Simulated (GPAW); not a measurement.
**H2 in line between two Ni chains: converging a transmission**

Wanted: a convergence study of zero-bias transport through H2 in line between two Ni chains, with run times.

Program: GPAW 26.7.0. Level of theory: GPAW LCAO, PAW setups; Landauer transmission from Green's functions with principal layers (ASE), zero bias. Results are calculated unless marked as measured.

Most raw output is cut from this account.

## 1. Starting point

The cell holds 16 atoms: 14 Ni and 2 H. Cell: a = 9.000 Å, b = 9.000 Å, c = 31.558 Å, α = 90.0°, β = 90.0°, γ = 90.0°. Regions: left lead, 7 atoms (7 Ni); channel, 2 atoms (2 H); right lead, 7 atoms (7 Ni). Vacuum lies along a and b. The structure is stacked along c, and the current runs across the ab planes.

## 2. Base settings

All settings start at ordinary values; they are then varied in turn, with meshes following the cell where its length changes.

Contents of run.py:

```python
import json
import numpy as np
from ase import Atoms
from ase.transport.calculators import TransportCalculator
from gpaw import GPAW, FermiDirac
from gpaw.lcao.tools import get_lcao_hamiltonian
from scipy.linalg import eigh

# The junction with lead layers at both ends, along the third cell vector
device = Atoms(
    ['Ni', 'Ni', 'Ni', 'Ni', 'Ni', 'Ni', 'Ni', 'H', 'H', 'Ni', 'Ni', 'Ni', 'Ni', 'Ni', 'Ni', 'Ni'],
    positions=[
        [4.50000, 4.50000, 1.08000],
        [4.50000, 4.50000, 3.24000],
        [4.50000, 4.50000, 5.40000],
        [4.50000, 4.50000, 7.56000],
        [4.50000, 4.50000, 9.72000],
        [4.50000, 4.50000, 11.88000],
        [4.50000, 4.50000, 14.04000],
        [4.50000, 4.50000, 15.35390],
        [4.50000, 4.50000, 16.20390],
        [4.50000, 4.50000, 17.51780],
        [4.50000, 4.50000, 19.67780],
        [4.50000, 4.50000, 21.83780],
        [4.50000, 4.50000, 23.99780],
        [4.50000, 4.50000, 26.15780],
        [4.50000, 4.50000, 28.31780],
        [4.50000, 4.50000, 30.47780]],
    cell=[[9.0, 0.0, 0.0], [0.0, 9.0, 0.0], [0.0, 0.0, 31.5578]],
    pbc=True,
    magmoms=[1.0, 1.0, 1.0, 1.0, 1.0, 1.0, 1.0, 0.0, 0.0, 1.0, 1.0, 1.0, 1.0, 1.0, 1.0, 1.0])

# One principal layer of the lead: the first 5 atoms of the device
lead = Atoms(
    ['Ni', 'Ni', 'Ni', 'Ni', 'Ni'],
    positions=[
        [4.50000, 4.50000, 1.08000],
        [4.50000, 4.50000, 3.24000],
        [4.50000, 4.50000, 5.40000],
        [4.50000, 4.50000, 7.56000],
        [4.50000, 4.50000, 9.72000]],
    cell=[[9.0, 0.0, 0.0], [0.0, 9.0, 0.0], [0.0, 0.0, 10.8]],
    pbc=True,
    magmoms=[1.0, 1.0, 1.0, 1.0, 1.0])

settings = dict(mode='lcao', basis='szp(dzp)', xc='LDA', h=0.18,
                occupations=FermiDirac(0.1), maxiter=250,
                mixer=dict(beta=0.05, nmaxold=8, weight=100.0),
                convergence=dict(density=0.0001))
energies = np.arange(-2, 2 + 1e-9, 0.05)
eta = 0.0001
n1, n2 = 1, 1
# k and -k transmit alike, so half of the mesh across the current serves
mesh = [(i, j) for i in range(n1) for j in range(n2) if (i, j) <= (-i % n1, -j % n2)]
weights = np.array([1 if (i, j) == (-i % n1, -j % n2) else 2 for i, j in mesh]) / (n1 * n2)

# [... helper functions left out ...]
fermi_lead = ground_state(lead, (1, 1, 11), 'lead.txt')
fermi_device = ground_state(device, (1, 1, 3), 'device.txt')
# [... loop over the mesh left out, but for ...]
        # Shift the lead onto the potential of the device's first layer
        shift = ((H[:, 0, 0] - H0[:, 0, 0]) / S0[0, 0]).real.mean()
# [...]
kT = 8.617333e-5 * 300
bias = [0.1, 0.2, 0.5, 1.0, 1.5, 2.0]
# [... integrals and printing left out ...]
```

Run with:

```
OMP_NUM_THREADS=1 OPENBLAS_NUM_THREADS=1 python run.py
```

It took 5.7 min on 1 thread of Intel Xeon 6975P-C (Granite Rapids), shared host; peak memory 2.1 GiB.

This step gave:

```
conductance                                    : 1.030 G₀
largest coupling past the next principal layer : 9.86e-6 eV
largest misfit of the first principal layer    : 0.1832 eV
shift that aligns the lead                     : 3.89e-5 eV
basis functions of the junction                : 218
basis functions of a principal layer           : 75
transmission at the Fermi level, spin up       : 0.7683
transmission at the Fermi level, spin down     : 1.297
```

Each spin. The transmission, zone mean by energy, zero at the Fermi level:

```csv
energy (eV),"T, spin up","T, spin down"
-2.000,1.07,0.997
-1.800,1.12,1.36
-1.600,1.16,1.04
-1.400,1.22,1.06
-1.200,1.39,1.16
-1.000,1.53,1.21
-0.800,1.28,1.21
-0.600,0.579,1.22
-0.400,0.637,1.23
-0.200,0.711,1.26
0.000,0.768,1.30
0.200,0.808,1.23
0.400,0.835,1.05
0.600,0.853,0.964
0.800,0.866,0.851
1.000,0.877,0.864
1.200,0.887,0.872
1.400,0.895,0.879
1.600,2.04,0.887
1.700,2.11,2.31
1.800,2.20,2.20
2.000,2.33,2.19
```

Not self-consistent under bias; the bias window is split evenly. The current through one cell, from the zero-bias transmission by bias:

```csv
bias (V),"current through one cell, from the zero-bias transmission (μA)"
0.100,7.98
0.200,15.9
0.500,39.3
1.000,76.2
1.500,112
2.000,154
```

Site moment by atom:

```csv
atom,site moment (μB)
Ni1,1.30
Ni2,1.30
Ni3,1.29
Ni4,1.29
Ni5,1.31
Ni6,1.30
Ni7,1.05
H8,0.00
H9,0.00
Ni10,1.05
Ni11,1.30
Ni12,1.31
Ni13,1.29
Ni14,1.29
Ni15,1.30
Ni16,1.30
```

Couplings past the next layer reach 9.9e-6 eV, small enough to drop; the matrix elements of the cell's first layer differ from the bulk lead's by up to 0.18 eV. That layer keeps its own values in the calculation, and only beyond it is the lead taken as perfect. The Fermi levels of lead and junction count from different zeros of potential, one for each periodic cell; with both set to zero, the small remaining shift is what aligns them. By hand: G = 1.030 × 77.48 μS = 79.8 μS, a resistance of 12.5 kΩ; at 0.1 V a linear junction would pass 7.98 μA, and the integral over the bias window gives 7.98 μA.

## 3. Varying the k-points along the lead: lead_nz = 2

The lead's own mesh along the current sets its density and potential; where the lead is aligned to the junction's end layer, a rigid shift drops out.

Edit run.py of step 2 so:

```diff
@@ -57,3 +57,3 @@
 # [... helper functions left out ...]
-fermi_lead = ground_state(lead, (1, 1, 11), 'lead.txt')
+fermi_lead = ground_state(lead, (1, 1, 2), 'lead.txt')
 fermi_device = ground_state(device, (1, 1, 3), 'device.txt')
```

The job ended after 6.1 min (1 thread; peak memory 2 GiB).

This step gave:

| Item | Value |
| --- | --- |
| conductance | 0.9940 G₀ |
| largest coupling past the next principal layer | 9.84e-6 eV |
| largest misfit of the first principal layer | 0.4316 eV |
| shift that aligns the lead | -0.1298 eV |
| transmission at the Fermi level, spin up | 0.7677 |
| lead channels, spin up | 1 |
| transmission at the Fermi level, spin down | 1.202 |
| lead channels, spin down | 4 |

Each spin. Transmission, zone mean against energy, zero at the Fermi level:

```csv
energy (eV),"T, spin up","T, spin down"
-2.000,1.07,0.999
-1.800,1.12,1.16
-1.600,1.13,1.06
-1.400,1.30,1.05
-1.200,1.25,1.14
-1.000,1.75,1.21
-0.800,0.944,1.23
-0.600,0.567,1.16
-0.400,0.636,1.27
-0.200,0.710,1.27
0.000,0.768,1.20
0.150,0.800,1.41
0.200,0.808,1.37
0.400,0.836,0.910
0.600,0.853,1.03
0.800,0.866,0.851
1.000,0.876,0.863
1.200,0.885,0.871
1.400,0.894,0.878
1.600,2.22,0.886
1.700,2.02,2.87
1.800,2.17,2.12
2.000,2.37,2.15
```

Crossings of the lead's bands, unfolded to its shortest repeat. The open channels, zone mean by energy, zero at the Fermi level:

```csv
energy (eV),"channels, spin up","channels, spin down"
-2.00,4,1
-1.85,4,3
-1.70,6,5
-1.60,6,4
-1.45,6,4
-1.30,4,4
-1.15,4,4
-1.05,4,4
-0.90,3,4
-0.75,1,4
-0.60,1,4
-0.50,1,4
-0.35,1,6
-0.20,1,6
-0.05,1,4
0.00,1,4
0.05,1,4
0.20,1,4
0.35,1,3
0.50,1,3
0.60,1,1
0.75,1,1
0.90,1,1
1.05,1,1
1.15,1,1
1.30,1,1
1.45,1,1
1.60,3,1
1.70,3,3
1.85,3,3
2.00,3,3
```

Not self-consistent under bias; the bias window is split evenly. Current through one cell, from the zero-bias transmission against bias:

```csv
bias (V),"current through one cell, from the zero-bias transmission (μA)"
0.100,7.72
0.200,15.5
0.500,39.4
1.000,75.5
1.500,110
2.000,149
```

The conductance, 0.994 G₀, lies 3.5 % below that of the base run. The first layer now differs from the lead by 0.43 eV after a shift of -0.13 eV, a far poorer match of lead and junction than at the start, whatever the conductance shows.

## 4. Varying the k-points along the lead: lead_nz = 4

Edit run.py of step 3 so:

```diff
@@ -57,3 +57,3 @@
 # [... helper functions left out ...]
-fermi_lead = ground_state(lead, (1, 1, 2), 'lead.txt')
+fermi_lead = ground_state(lead, (1, 1, 4), 'lead.txt')
 fermi_device = ground_state(device, (1, 1, 3), 'device.txt')
```

Elapsed: 5.9 min, on 1 thread; peak memory 2.1 GiB.

Numbers from this step:

```
conductance                                    : 1.036 G₀
largest coupling past the next principal layer : 9.87e-6 eV
largest misfit of the first principal layer    : 0.2401 eV
shift that aligns the lead                     : 0.02844 eV
transmission at the Fermi level, spin up       : 0.7691
transmission at the Fermi level, spin down     : 1.311
lead channels, spin down                       : 6
```

Each spin. The transmission, zone mean by energy, zero at the Fermi level:

```csv
energy (eV),"T, spin up","T, spin down"
-2.000,1.07,0.997
-1.800,1.12,0.987
-1.600,1.16,1.03
-1.400,1.21,1.06
-1.200,1.41,1.16
-1.050,1.51,1.20
-1.000,1.50,1.20
-0.800,1.32,1.21
-0.600,0.578,1.23
-0.400,0.638,1.23
-0.200,0.713,1.26
0.000,0.769,1.31
0.200,0.808,1.21
0.400,0.834,1.06
0.600,0.852,0.941
0.800,0.866,0.851
1.000,0.877,0.864
1.200,0.887,0.873
1.400,0.896,0.881
1.600,2.15,0.888
1.800,2.19,2.22
2.000,2.34,2.19
```

Crossings of the lead's bands, unfolded to its shortest repeat. The open channels, zone mean by energy, zero at the Fermi level:

```csv
energy (eV),"channels, spin up","channels, spin down"
-2.00,4,1
-1.90,4,1
-1.80,4,1
-1.70,4,3
-1.55,6,5
-1.45,6,4
-1.35,6,4
-1.25,6,4
-1.15,4,4
-1.05,4,4
-0.90,4,4
-0.80,4,4
-0.70,3,4
-0.60,3,4
-0.50,1,4
-0.40,1,4
-0.25,1,6
-0.15,1,6
-0.05,1,6
0.00,1,6
0.05,1,6
0.15,1,4
0.25,1,4
0.40,1,4
0.50,1,3
0.60,1,3
0.70,1,3
0.80,1,1
0.90,1,1
1.05,1,1
1.15,1,1
1.25,1,1
1.35,1,1
1.45,1,1
1.55,1,1
1.70,3,3
1.80,3,3
1.90,3,3
2.00,3,3
```

Not self-consistent under bias; the bias window is split evenly. The current through one cell, from the zero-bias transmission by bias:

```csv
bias (V),"current through one cell, from the zero-bias transmission (μA)"
0.100,8.02
0.200,16.0
0.500,39.3
1.000,76.2
1.500,112
2.000,153
```

The conductance, 1.04 G₀, lies 0.5 % above that of the base run.

## 5. Varying the k-points along the lead: lead_nz = 8

Edit run.py of step 4 so:

```diff
@@ -57,3 +57,3 @@
 # [... helper functions left out ...]
-fermi_lead = ground_state(lead, (1, 1, 4), 'lead.txt')
+fermi_lead = ground_state(lead, (1, 1, 8), 'lead.txt')
 fermi_device = ground_state(device, (1, 1, 3), 'device.txt')
```

Wall time 5.4 min (1 thread); peak memory 2.1 GiB.

The conductance equals that of the base run to 0.2 %.

## 6. Varying the k-points along the lead: lead_nz = 30

Edit run.py of step 5 so:

```diff
@@ -57,3 +57,3 @@
 # [... helper functions left out ...]
-fermi_lead = ground_state(lead, (1, 1, 8), 'lead.txt')
+fermi_lead = ground_state(lead, (1, 1, 30), 'lead.txt')
 fermi_device = ground_state(device, (1, 1, 3), 'device.txt')
```

Elapsed: 6.2 min, on 1 thread; peak memory 2.1 GiB.

Each spin. Transmission, zone mean against energy, zero at the Fermi level:

```csv
energy (eV),"T, spin up","T, spin down"
-2.000,1.07,0.997
-1.800,1.12,1.36
-1.600,1.16,1.04
-1.400,1.22,1.06
-1.200,1.39,1.16
-1.000,1.53,1.21
-0.800,1.28,1.21
-0.600,0.578,1.22
-0.400,0.637,1.23
-0.200,0.711,1.26
0.000,0.768,1.30
0.200,0.808,1.23
0.400,0.835,1.05
0.600,0.853,0.964
0.800,0.866,0.851
1.000,0.877,0.864
1.200,0.886,0.872
1.400,0.895,0.879
1.600,2.04,0.887
1.700,2.11,2.30
1.800,2.20,2.20
2.000,2.33,2.19
```

The conductance equals that of the base run to 0.2 %.

## 7. Convergence in the k-points along the lead

The runs and the base run on one axis.

This step: convergence of the conductance (GPAW 26.7.0).

The conductance by k-points along the lead:

```csv
k-points along the lead,conductance (G₀)
2.0,0.994
4.0,1.04
8.0,1.03
11.0,1.03
30.0,1.03
```

## 8. Density threshold: conv = 0.1

The Hamiltonian is taken from the last density. The density threshold is one of the tests that end the cycle; the energy must settle too, so a loose value may not be the test that decides.

This step: GPAW LCAO, PAW setups; Landauer transmission from Green's functions with principal layers (ASE), zero bias (GPAW 26.7.0).

Edit run.py of step 6 so:

```diff
@@ -48,3 +48,3 @@
                 mixer=dict(beta=0.05, nmaxold=8, weight=100.0),
-                convergence=dict(density=0.0001))
+                convergence=dict(density=0.1))
 energies = np.arange(-2, 2 + 1e-9, 0.05)
@@ -57,3 +57,3 @@
 # [... helper functions left out ...]
-fermi_lead = ground_state(lead, (1, 1, 30), 'lead.txt')
+fermi_lead = ground_state(lead, (1, 1, 11), 'lead.txt')
 fermi_device = ground_state(device, (1, 1, 3), 'device.txt')
```

Run time: 3.5 min. Hardware: 1 thread; peak memory 2.1 GiB.

Numbers from this step:

```yaml
conductance: 1.031 G₀
largest_misfit_of_the_first_principal_layer: 0.4524 eV
shift_that_aligns_the_lead: -0.01400 eV
transmission_at_the_fermi_level_spin_up: 0.7666
transmission_at_the_fermi_level_spin_down: 1.302
```

Each spin. Table of transmission, zone mean by energy, zero at the Fermi level:

```csv
energy (eV),"T, spin up","T, spin down"
-2.00,1.03,0.998
-1.90,1.07,0.995
-1.80,1.14,1.07
-1.70,1.16,1.01
-1.55,1.13,1.45
-1.45,1.07,1.04
-1.35,1.05,1.09
-1.25,1.19,1.14
-1.15,1.46,1.18
-1.05,1.67,1.20
-1.00,1.71,1.21
-0.90,1.48,1.21
-0.80,1.04,1.21
-0.70,0.671,1.20
-0.60,0.588,1.19
-0.50,0.612,1.20
-0.40,0.646,1.21
-0.25,0.698,1.28
-0.15,0.728,1.32
-0.05,0.755,1.32
0.00,0.767,1.30
0.05,0.777,1.27
0.15,0.797,1.19
0.25,0.812,1.15
0.40,0.831,1.04
0.50,0.841,1.05
0.60,0.849,0.991
0.70,0.856,0.849
0.80,0.862,0.857
0.90,0.867,0.862
1.05,0.875,0.867
1.15,0.879,0.869
1.25,0.884,0.871
1.35,0.888,0.873
1.45,0.892,0.875
1.55,1.42,0.878
1.70,2.20,1.98
1.80,2.32,2.26
1.90,2.35,2.29
2.00,2.35,2.27
```

Not self-consistent under bias; the bias window is split evenly. The current through one cell, from the zero-bias transmission by bias:

```csv
bias (V),"current through one cell, from the zero-bias transmission (μA)"
0.100,7.98
0.200,15.9
0.500,39.2
1.000,76.1
1.500,112
2.000,153
```

Site moment by atom:

```csv
atom,site moment (μB)
Ni1,1.29
Ni2,1.27
Ni3,1.07
Ni4,1.28
Ni5,1.30
Ni6,1.28
Ni7,0.99
H8,0.00
H9,0.00
Ni10,0.99
Ni11,1.28
Ni12,1.30
Ni13,1.28
Ni14,1.07
Ni15,1.27
Ni16,1.29
```

The conductance equals that of the base run to 0.2 %. The first layer now differs from the lead by 0.45 eV after a shift of -0.014 eV, a far poorer match of lead and junction than at the start, whatever the conductance shows.

## 9. Density threshold: conv = 0.01

Edit run.py of step 8 so:

```diff
@@ -48,3 +48,3 @@
                 mixer=dict(beta=0.05, nmaxold=8, weight=100.0),
-                convergence=dict(density=0.1))
+                convergence=dict(density=0.01))
 energies = np.arange(-2, 2 + 1e-9, 0.05)
```

Wall time 3.6 min (1 thread); peak memory 2.1 GiB.

This step gave:

- conductance: 1.041 G₀
- largest misfit of the first principal layer: 0.3371 eV
- shift that aligns the lead: 0.007409 eV
- transmission at the Fermi level, spin up: 0.7717
- transmission at the Fermi level, spin down: 1.316

Each spin. The transmission, zone mean by energy, zero at the Fermi level:

```csv
energy (eV),"T, spin up","T, spin down"
-2.000,1.03,0.999
-1.800,1.11,1.84
-1.600,1.16,1.06
-1.400,1.07,1.08
-1.200,1.34,1.15
-1.000,1.74,1.19
-0.800,1.02,1.25
-0.600,0.728,1.26
-0.400,0.654,1.20
-0.200,0.720,1.21
0.000,0.772,1.32
0.200,0.809,1.25
0.400,0.835,1.03
0.600,0.854,0.934
0.800,0.868,0.858
1.000,0.879,0.868
1.200,0.888,0.874
1.400,0.895,0.879
1.600,2.35,0.884
1.700,2.17,2.66
1.800,2.24,2.31
2.000,2.33,2.22
```

Not self-consistent under bias; the bias window is split evenly. Table of current through one cell, from the zero-bias transmission by bias:

```csv
bias (V),"current through one cell, from the zero-bias transmission (μA)"
0.100,8.06
0.200,16.1
0.500,39.4
1.000,75.9
1.500,112
2.000,154
```

The conductance, 1.04 G₀, lies 1.0 % above that of the base run. The first layer now differs from the lead by 0.34 eV after a shift of 0.0074 eV, a far poorer match of lead and junction than at the start, whatever the conductance shows.

## 10. Density threshold: conv = 0.001

Edit run.py of step 9 so:

```diff
@@ -48,3 +48,3 @@
                 mixer=dict(beta=0.05, nmaxold=8, weight=100.0),
-                convergence=dict(density=0.01))
+                convergence=dict(density=0.001))
 energies = np.arange(-2, 2 + 1e-9, 0.05)
```

Elapsed: 4.9 min, on 1 thread; peak memory 2.1 GiB.

Each spin. The transmission, zone mean by energy, zero at the Fermi level:

```csv
energy (eV),"T, spin up","T, spin down"
-2.00,1.07,0.997
-1.85,1.10,0.991
-1.70,1.14,0.992
-1.60,1.16,1.04
-1.45,1.20,1.03
-1.30,1.28,1.11
-1.15,1.44,1.18
-1.05,1.52,1.20
-0.90,1.46,1.21
-0.75,0.924,1.21
-0.60,0.570,1.22
-0.50,0.596,1.22
-0.35,0.655,1.23
-0.20,0.710,1.26
-0.05,0.755,1.29
0.00,0.767,1.30
0.05,0.779,1.30
0.20,0.808,1.22
0.35,0.829,1.12
0.50,0.844,1.01
0.60,0.853,0.970
0.75,0.863,0.846
0.90,0.872,0.858
1.05,0.879,0.866
1.15,0.884,0.870
1.30,0.891,0.876
1.45,0.896,0.881
1.60,1.96,0.887
1.70,2.10,2.20
1.85,2.25,2.17
2.00,2.33,2.19
```

The conductance equals that of the base run to 0.2 %.

## 11. Varying the density threshold: conv = 1e-06

Edit run.py of step 10 so:

```diff
@@ -48,3 +48,3 @@
                 mixer=dict(beta=0.05, nmaxold=8, weight=100.0),
-                convergence=dict(density=0.001))
+                convergence=dict(density=1e-06))
 energies = np.arange(-2, 2 + 1e-9, 0.05)
```

Wall time 8.9 min (1 thread); peak memory 2.1 GiB.

Each spin. The transmission, zone mean by energy, zero at the Fermi level:

```csv
energy (eV),"T, spin up","T, spin down"
-2.00,1.07,0.997
-1.85,1.11,0.991
-1.70,1.14,0.991
-1.60,1.16,1.04
-1.45,1.20,1.03
-1.30,1.29,1.11
-1.15,1.44,1.18
-1.05,1.52,1.20
-1.00,1.53,1.20
-0.90,1.46,1.21
-0.75,1.00,1.21
-0.60,0.579,1.22
-0.50,0.598,1.22
-0.35,0.657,1.24
-0.20,0.711,1.26
-0.05,0.756,1.29
0.00,0.768,1.30
0.05,0.780,1.29
0.20,0.808,1.23
0.35,0.829,1.12
0.50,0.845,1.00
0.60,0.853,0.963
0.75,0.863,0.846
0.90,0.872,0.858
1.05,0.880,0.866
1.15,0.884,0.870
1.30,0.891,0.876
1.45,0.897,0.881
1.60,2.05,0.887
1.70,2.11,2.31
1.85,2.25,2.17
2.00,2.33,2.19
```

The conductance equals that of the base run to 0.2 %.

## 12. Convergence in the density threshold

This step: convergence of the conductance (GPAW 26.7.0).

Table of conductance by log10 of the density threshold:

```csv
log10 of the density threshold,conductance (G₀)
-6.00,1.03
-4.00,1.03
-3.00,1.03
-2.00,1.04
-1.00,1.03
```

(Continued in part 2 of 2.)

[Logs are printed without paths, hosts, clocks, repeated set-up lines and the standing remarks that a program may print on its own settings, such as how far it seeks lower states.]

[Hosts, paths, dates, database ids (printed as entryN), source tags and the programs' standing remarks are cut or masked in the printed files.]
